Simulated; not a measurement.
# A ladder of settings on (5,5) carbon nanotube (60 atoms), part 3 of 3

Aim: see how far forces and energy of (5,5) carbon nanotube (60 atoms) move when the settings change, and what each change costs. A setting counts as converged where the r.m.s. difference of forces stays under 1 % of the r.m.s. force.

Kohn-Sham DFT, PBE+D3(BJ), PAW (set soft_2), plane waves.

So far. Step 9 (Functional LDA (no dispersion)): Forces differ from the reference by 112 meV/Å r.m.s., 39 % of their size. Step 10 (Dispersion D4): Forces differ from the reference by 25 meV/Å r.m.s., 8.9 % of their size.

**12. The reference in detail**

The comparisons rest on this run, so its electronic structure is set out here.

Length of the force by element:

| element | coordination | atoms | mean length of the force (eV/Å) | spread | least | most |
| --- | --- | --- | --- | --- | --- | --- |
| C | all | 60 | 0.491 | 7.0e-4 | 0.490 | 0.492 |

The mean of these charges, 0.043 e, is only the charge that the projection spills.

Löwdin charges by element (they lack the spilled electrons, 0.043 e an atom on average):

| element | coordination | atoms | mean charge (e) | spread | least | most |
| --- | --- | --- | --- | --- | --- | --- |
| C | all | 60 | 0.043 | 0 | 0.0429 | 0.043 |

States in the cell by windows of 1 eV, zero at the Fermi level; the larger projections on atomic orbitals stand beside the total:

| from (eV) | to (eV) | total | C p | C s |
| --- | --- | --- | --- | --- |
| -18 | -17 | 12.7 | 4.8 | 7.7 |
| -17 | -16 | 3.0 | 1.3 | 1.7 |
| -16 | -15 | 13.7 | 6.3 | 7.2 |
| -15 | -14 | 10.3 | 4.6 | 5.6 |
| -14 | -13 | 7.2 | 5.0 | 2.1 |
| -13 | -12 | 8.9 | 5.5 | 3.3 |
| -12 | -11 | 13.9 | 9.8 | 3.9 |
| -11 | -10 | 7.3 | 5.5 | 1.7 |
| -10 | -9 | 11.9 | 9.9 | 1.9 |
| -9 | -8 | 14.5 | 12.6 | 1.7 |
| -8 | -7 | 24.9 | 22.8 | 1.7 |
| -7 | -6 | 20.8 | 20.2 | 0.4 |
| -6 | -5 | 19.7 | 18.6 | 0.9 |
| -5 | -4 | 19.8 | 19.4 | 0.3 |
| -4 | -3 | 12.8 | 12.6 | 0.1 |
| -3 | -2 | 12.3 | 12.2 | 0.1 |
| -2 | -1 | 6.3 | 6.3 | 0.0 |
| -1 | 0 | 2.0 | 2.0 | 0.0 |
| 0 | 1 | 2.0 | 2.0 | 0.0 |
| 1 | 2 | 11.0 | 10.5 | 0.2 |
| 2 | 3 | 16.2 | 14.5 | 0.2 |
| 3 | 4 | 10.4 | 4.2 | 0.4 |
| 4 | 5 | 21.6 | 7.6 | 0.6 |

Between -21 and -18 eV lie 18 more states.

The levels nearest the highest filled one (over half full), pooled over k-points and spins:

| level less the highest filled one (eV) | occupation |
| --- | --- |
| -1.34 | 2 |
| -1.34 | 2 |
| -1.23 | 2 |
| -1.23 | 2 |
| 0 | 1.98 |
| 0 | 1.98 |
| 0.472 | 0.018 |
| 0.472 | 0.018 |
| 1.55 | 0 |
| 1.55 | 0 |
| 1.59 | 0 |
| 1.59 | 0 |

ELF in the ca plane at fractional y = 0.287, with atoms of C within 0.2 Å of it. It is the smooth field of the valence electrons, not physical close to the nuclei.

Ten even steps from '_' (0.00) to '@' (0.87), each cell a mean:
```
________________________________________
________________________________________
________________________________________
________________________________________
________________________________________
________________________________________
--::..____..----::______::----..____..--
****++====++******==--++******++====++**
**%%%%####%%##**%%##**%%%%**##%%####%%##
::==######**::::++######++::--**####**--
..--##%%%%++....++%%%%##==..::**%%%%**::
++@@%%::++@@****@@**::##@@++##@@==--%%%%
::**##++**%%----##**++####::++%%**++%%++
@@%%--__..**@@@@**::__--##@@@@++....==@@
**##**--++##****##++--++##******====**##
**%%%%####%%####%%####%%%%**##%%####%%##
::--++++++==::::==++**++--::::==++++==--
____..::::________::::..______..::::..__
________________________________________
________________________________________
________________________________________
________________________________________
________________________________________
________________________________________
```
Columns run along c (7.3 Å), rows up along a (15.6 Å). Atoms in or near the plane, at fractional coordinates: C at (0.34, 0.48), C at (0.17, 0.52), C at (0.67, 0.48), C at (0.51, 0.52), C at (0.01, 0.48), C at (0.84, 0.52).

Electrostatic potential energy in the ca plane at fractional y = 0.287, with atoms of C within 0.2 Å of it. With pseudopotentials it is smooth inside the atoms' cores, unlike the true potential.

Ten even steps from '_' (-50 eV) to '@' (3 eV), each cell a mean:
```
@@@@@@@@@@@@@@@@@@@@@@@@@@@@@@@@@@@@@@@@
@@@@@@@@@@@@@@@@@@@@@@@@@@@@@@@@@@@@@@@@
@@@@@@@@@@@@@@@@@@@@@@@@@@@@@@@@@@@@@@@@
@@@@@@@@@@@@@@@@@@@@@@@@@@@@@@@@@@@@@@@@
@@@@@@@@@@@@@@@@@@@@@@@@@@@@@@@@@@@@@@@@
@@@@@@@@@@@@@@@@@@@@@@@@@@@@@@@@@@@@@@@@
@@@@@@@@@@@@@@@@@@@@@@@@@@@@@@@@@@@@@@@@
@@@@@@@@@@@@@@@@@@@@@@@@@@@@@@@@@@@@@@@@
%%%%##++**%%%%%%%%**++##%%%%%%%%**++##%%
@@%%++::--##%%%%##==::++%%@@%%##--::**%%
%%%%++--==##%%%%##==--++%%%%%%**----**%%
==++::____======++..__..++====--____--++
__..******==____--******::____++******__
==**%%@@%%##====##%%@@%%**==++%%@@@@%%++
..++%%%%%%##::::**%%%%%%++..--##%%%%##==
##%%%%%%%%%%####%%%%%%%%%%##%%%%%%%%%%%%
@@@@@@@@@@@@@@@@@@@@@@@@@@@@@@@@@@@@@@@@
@@@@@@@@@@@@@@@@@@@@@@@@@@@@@@@@@@@@@@@@
@@@@@@@@@@@@@@@@@@@@@@@@@@@@@@@@@@@@@@@@
@@@@@@@@@@@@@@@@@@@@@@@@@@@@@@@@@@@@@@@@
@@@@@@@@@@@@@@@@@@@@@@@@@@@@@@@@@@@@@@@@
@@@@@@@@@@@@@@@@@@@@@@@@@@@@@@@@@@@@@@@@
@@@@@@@@@@@@@@@@@@@@@@@@@@@@@@@@@@@@@@@@
@@@@@@@@@@@@@@@@@@@@@@@@@@@@@@@@@@@@@@@@
```
Columns run along c (7.3 Å; values clipped at the 3rd and 97th percentile), rows up along a (15.6 Å). Atoms in or near the plane, at fractional coordinates: C at (0.34, 0.48), C at (0.17, 0.52), C at (0.67, 0.48), C at (0.51, 0.52), C at (0.01, 0.48), C at (0.84, 0.52).

Löwdin charges run from +0.04 to +0.04 e, about a mean that is the spilled charge alone.

**13. Structure statistics**

These statistics describe the geometry on which the runs were made.

Normalised to the volume that the atoms fill. Pair distribution function in bins of 0.1 Å:

| r (Å) | total |
| --- | --- |
| 1.35 | 0.00 |
| 1.45 | 10.70 |
| 1.55 | 0.00 |
| 1.65 | 0.00 |
| 1.75 | 0.00 |
| 1.85 | 0.00 |
| 1.95 | 0.00 |
| 2.05 | 0.00 |
| 2.15 | 0.00 |
| 2.25 | 0.00 |
| 2.35 | 0.00 |
| 2.45 | 7.41 |
| 2.55 | 0.00 |
| 2.65 | 0.00 |
| 2.75 | 0.98 |
| 2.85 | 1.82 |
| 2.95 | 0.00 |
| 3.05 | 0.00 |
| 3.15 | 0.00 |
| 3.25 | 0.00 |
| 3.35 | 0.00 |
| 3.45 | 0.00 |
| 3.55 | 1.14 |
| 3.65 | 1.08 |
| 3.75 | 1.05 |
| 3.85 | 0.00 |
| 3.95 | 0.92 |
| 4.05 | 0.00 |
| 4.15 | 0.00 |
| 4.25 | 1.63 |
| 4.35 | 0.00 |
| 4.45 | 0.00 |
| 4.55 | 0.00 |
| 4.65 | 1.99 |
| 4.75 | 0.00 |
| 4.85 | 0.61 |
| 4.95 | 0.59 |
| 5.05 | 0.85 |
| 5.15 | 0.00 |
| 5.25 | 0.00 |
| 5.35 | 0.00 |
| 5.45 | 0.00 |
| 5.55 | 1.87 |
| 5.65 | 0.00 |

Bonds by pair of elements; cutoffs follow the first minimum of g(r), held within bounds set by covalent radii, and pairs that aren't listed don't count as bonded:

| pair A-B | cutoff (Å) | bonds | mean length (Å) | spread (Å) | shortest (Å) | B about A | A about B |
| --- | --- | --- | --- | --- | --- | --- | --- |
| C-C | 1.82 | 90 | 1.41 | 0 | 1.41 | 3 | 3 |

How many atoms have how many bonded neighbours:

| element | mean | 3 |
| --- | --- | --- |
| C | 3 | 60 |

The first peak of g(r) lies near 1.43 Å. By these cutoffs all C atoms have 3 bonded neighbours.

A closer look about C5, which bears the longest force: 10 atoms, nearest first, numbered in the order of the input, with positions taken from that point.

| atom | x | y | z | distance (Å) | bonds | Löwdin charge (e) | Fx | Fy | Fz (eV/Å) |
| --- | --- | --- | --- | --- | --- | --- | --- | --- | --- |
| C5 | 0.00 | 0.00 | 0.00 | 0.00 | 3 | 0.04 | 0.41 | 0.27 | 0.00 |
| C4 | 1.34 | -0.43 | 0.00 | 1.40 | 3 | 0.04 | -0.17 | 0.46 | 0.00 |
| C6 | -0.71 | 0.00 | 1.22 | 1.41 | 3 | 0.04 | -0.41 | 0.27 | 0.00 |
| C46 | -0.71 | 0.00 | -1.22 | 1.41 | 3 | 0.04 | -0.41 | 0.27 | 0.00 |
| C27 | -2.04 | -0.43 | 1.22 | 2.42 | 3 | 0.04 | 0.17 | 0.46 | 0.00 |
| C7 | -2.04 | -0.43 | -1.22 | 2.42 | 3 | 0.04 | 0.17 | 0.46 | 0.00 |
| C23 | 1.91 | -0.85 | 1.22 | 2.42 | 3 | 0.04 | 0.49 | -0.02 | 0.00 |
| C3 | 1.91 | -0.85 | -1.22 | 2.42 | 3 | 0.04 | 0.49 | -0.02 | 0.00 |
| C25 | 0.00 | 0.00 | 2.43 | 2.43 | 3 | 0.04 | 0.41 | 0.27 | 0.00 |
| C45 | 0.00 | 0.00 | -2.43 | 2.43 | 3 | 0.04 | 0.41 | 0.27 | 0.00 |

The column of bonds counts only the pairs C-C within 1.82 Å; other neighbours, such as metal atoms beside each other in a compound, aren't counted, and periodic images can show an atom twice.

**14. Summary of results**

```json
{
  "free energy per atom": "-250.8427 eV/atom",
  "r.m.s. force component": "0.2833 eV/Å",
  "wall time of the 9 DFT runs": "3.6 min"
}
```

In words: Tightening the reference moves its forces by 0.034 % with a cutoff of 600 eV and 26 % with the k-mesh 1×1×3, so it isn't converged in k-sampling. Of the other numerical variants, cutoff 300 eV (12 %) and Γ point alone (38 %) lie over 1 %. Among the changes of functional, dispersion, potentials or spin set against this reference, functional LDA (no dispersion) moves the forces most, by 112 meV/Å r.m.s. (39 %).

No gap is quoted: a carbon tube of such indices can be metallic, and the k-points needn't hold the crossing of its bands. By these cutoffs all C atoms have 3 bonded neighbours.

Caveats: The geometry was minimised with a classical potential and isn't relaxed at this level: its force components are 0.28 eV/Å r.m.s.

Wall times in the study that this comes from, which may hold more runs than are used here (C, 60 atoms), all on 4 threads of Intel Xeon Platinum 8488C (Sapphire Rapids), shared host:

| run | level | k-mesh | cutoff | wall time |
| --- | --- | --- | --- | --- |
| SCF and DOS | PBE+D3(BJ) | 1×1×2 | 420 eV | 18 s |
| SCF and DOS | r2SCAN+D3(BJ) | 1×1×2 | 500 eV | 39 s |
| SCF and DOS | PBE+D3(BJ) | 1×1×3 | 420 eV | 23 s |
| SCF and DOS | PBE+D3(BJ) | 1×1×2 | 600 eV | 28 s |
| SCF and DOS (altered settings) | PBE+D3(BJ) | 1×1×2 | 300 eV | 10 s |
| SCF and DOS | PBE+D3(BJ) | 1×1×2 | 820 eV | 58 s |
| SCF and DOS (altered settings) | PBE+D3(BJ) | 1×1×1 | 420 eV | 8.9 s |
| SCF and DOS | LDA | 1×1×2 | 420 eV | 16 s |
| SCF and DOS | PBE+D4 | 1×1×2 | 420 eV | 16 s |

[Logs are printed without paths, hosts, clocks, repeated set-up lines and the standing remarks that a program may print on its own settings, such as how far it seeks lower states.]

[Hosts, paths, dates, database ids (printed as entryN), source tags and the programs' standing remarks are cut or masked in the printed files.]
